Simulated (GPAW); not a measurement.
Computed results, one entry a study.

Work function of 1T-NiS2 monolayer at several levels. The cell holds 3 atoms: 2 S and 1 Ni. Cell: a = 3.353 Å, b = 3.353 Å, c = 20.353 Å, α = 90.0°, β = 90.0°, γ = 120.0°. Vacuum lies along c. The calculation used GPAW, PAW setups; slab in vacuum (and 2 further levels or steps) in GPAW 26.7.0, with mode pw, cutoff 400 eV, PBE, k mesh (9, 9), fermi-dirac smearing, smearing width 0.05 eV, nbands 160, dipole on, probe 6.8 Å, vac 9 Å in one of its runs. The work function, upper and lower face (Fermi level placed in the gap by the smearing) is 5.553 and 5.561 eV, the ionisation energy from the upper face (highest filled level on the mesh) is 5.83 eV and the electron affinity from the upper face (lowest empty Kohn-Sham level on the mesh) is 5.21 eV. The dipole along the normal is 4.0e-4 e Å. It took 10 runs, 8.7 min in all on 1 thread of Arm Neoverse V1, shared host (the runs of this entry). With plane waves and PBE the ionisation energy from the upper face is 5.83 eV and the Kohn-Sham electron affinity 5.21 eV. The levels nearest the Fermi level on the mesh lie 0.619 eV apart, so the slab is gapped there: the smearing puts the Fermi level inside the gap, and from either face the ionisation energy is the work function plus 0.28 eV. Both are Kohn-Sham levels on the mesh, and semilocal gaps are too small, so the affinity tends to come out too large and the ionisation energy too small. This run has no spin polarisation, although Ni can carry a moment. Work functions of a gapped slab move with the place of the Fermi level in the gap; over the runs without a planted fault the highest filled level on the mesh lies 5.75 (revPBE) to 6.26 eV (vdW-DF2) under the upper vacuum level. The runs had no spin polarisation, so a magnetic state, which thin layers of d-metal atoms can have, wasn't tested. The layer's cell and atoms come from the relaxation; spin-orbit coupling and temperature are left out.

```xyz
3
Lattice="3.3531 0.0000 0.0000 -1.6766 2.9039 0.0000 0.0000 0.0000 20.3528" Properties=species:S:1:pos:R:3
S     1.6766    0.9680    9.0000
Ni    0.0000    0.0000   10.1764
S     0.0000    1.9359   11.3528
```

[Logs are printed without paths, hosts, clocks, repeated set-up lines and the standing remarks that a program may print on its own settings, such as how far it seeks lower states.]

[Hosts, paths, dates, database ids (printed as entryN), source tags and the programs' standing remarks are cut or masked in the printed files.]
